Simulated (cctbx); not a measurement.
# Reading a Patterson map

Space group R3m (no. 160), a = 15.0590 Å, b = 15.0590 Å, c = 9.2340 Å, α = 90.00°, β = 90.00°, γ = 120.00°, content Sn3 Ga36 Mg48.

Simulated single-crystal data (cctbx): Mo Kα, λ = 0.71073 Å, to d = 0.8 Å, 70 % of the full sphere, strongest reflection 5000 counts, noise from counting, a 4 % proportional error and a noise floor of 15 counts (s.d.); no absorption.

Patterson synthesis, origin scaled to 1000:

```text
Patterson group R -3 m :H
      u       v       w   height  length (A)
  0.000   0.000   0.000   1000.0     0.00
  0.000   0.186   0.000    168.5     2.80
  0.062   0.123   0.762    163.2     2.72
  0.088   0.544   0.197    147.7     7.83
  0.000   0.370   0.000    128.2     5.58
  0.005   0.183   0.159    126.8     3.09
  0.061   0.122   0.475    101.2     4.67
  0.037   0.518   0.330    100.1     8.14
  0.025   0.420   0.431     97.0     7.32
  0.059   0.119   0.638     91.0     3.69
  0.089   0.545   0.063     88.2     7.64
  0.000   0.000   0.500     84.1     4.62
  0.064   0.128   0.278     77.6     3.06
  0.114   0.229   0.086     60.3     3.09
```

Q: Assign the vectors.

A peak at u stands for all pairs with xi − xj = u, with weight Σ ZiZj against Σ Z² = 49008 at the origin. Peak heights follow these weights only roughly, since form factors, motion and series ripples differ, all vectors within 0.55 Å of a peak are counted as merged into it though the farther ones add only part of their weight, and F(000) is left out, which lowers the whole map:

| u | v | w | shortest length (Å) | height | 1000 ΣZiZj/ΣZ² | pairs in the cell |
| --- | --- | --- | --- | --- | --- | --- |
| 0.000 | 0.186 | 0.000 | 2.80 | 168 | 176 | 9 × Ga–Ga |
| 0.062 | 0.123 | 0.762 | 2.72 | 163 | 176 | 9 × Ga–Ga |
| 0.088 | 0.544 | 0.197 | 5.39 | 148 | 181 | 6 × Ga–Ga, 3 × Sn–Mg, 9 × Mg–Mg |
| 0.000 | 0.370 | 0.000 | 5.57 | 128 | 162 | 6 × Ga–Ga, 15 × Mg–Mg |
| 0.005 | 0.183 | 0.159 | 3.09 | 127 | 163 | 3 × Sn–Ga, 9 × Ga–Mg |
| 0.061 | 0.122 | 0.475 | 4.67 | 101 | 118 | 6 × Ga–Ga |
| 0.037 | 0.518 | 0.330 | 4.83 | 100 | 118 | 6 × Ga–Ga |
| 0.025 | 0.420 | 0.431 | 4.78 | 97 | 118 | 6 × Ga–Ga |
| 0.059 | 0.119 | 0.638 | 3.69 | 91 | 95 | 3 × Sn–Ga |
| 0.089 | 0.545 | 0.063 | 4.85 | 88 | 95 | 3 × Sn–Ga |

The table stops at ten peaks or at a height of 45, below which ripples compete. In the model behind the data Sn, the heaviest element, has 1 independent site: (0, 0, 0.6641), up to an allowed shift of origin. No listed peak is a Sn–Sn vector, so the position follows from the cell content and the cross vectors. The whole model:

| atom | mult. | x | y | z | Ueq (Å²) |
| --- | --- | --- | --- | --- | --- |
| Sn1 | 3 | 0 | 0 | 0.6641 | 0.0085 |
| Ga1 | 18 | 0.3343 | 0.8522 | 0.4893 | 0.0111 |
| Ga2 | 9 | 0.0609 | 0.1218 | 0.2965 | 0.0115 |
| Ga3 | 9 | 0.7895 | 0.5791 | 0.3881 | 0.0115 |
| Mg1 | 18 | 0.9576 | 0.3211 | 0.6359 | 0.0122 |
| Mg2 | 9 | 0.2107 | 0.1053 | 0.5074 | 0.0126 |
| Mg3 | 9 | 0.5715 | 0.7857 | 0.7840 | 0.0141 |
| Mg4 | 9 | 0.1295 | 0.2591 | 0.5484 | 0.0122 |
| Mg5 | 3 | 0 | 0 | 0.9914 | 0.0114 |

The model is made up (kin elements in a known structure type, no relaxation), so it says nothing on whether the phase exists.

Cost of the run (cctbx, Patterson map, Mg16Ga12Sn): 0.3 s of wall time on 1 thread of Arm Neoverse V2, shared host.

[Logs are printed without paths, hosts, clocks, repeated set-up lines and the standing remarks that a program may print on its own settings, such as how far it seeks lower states.]
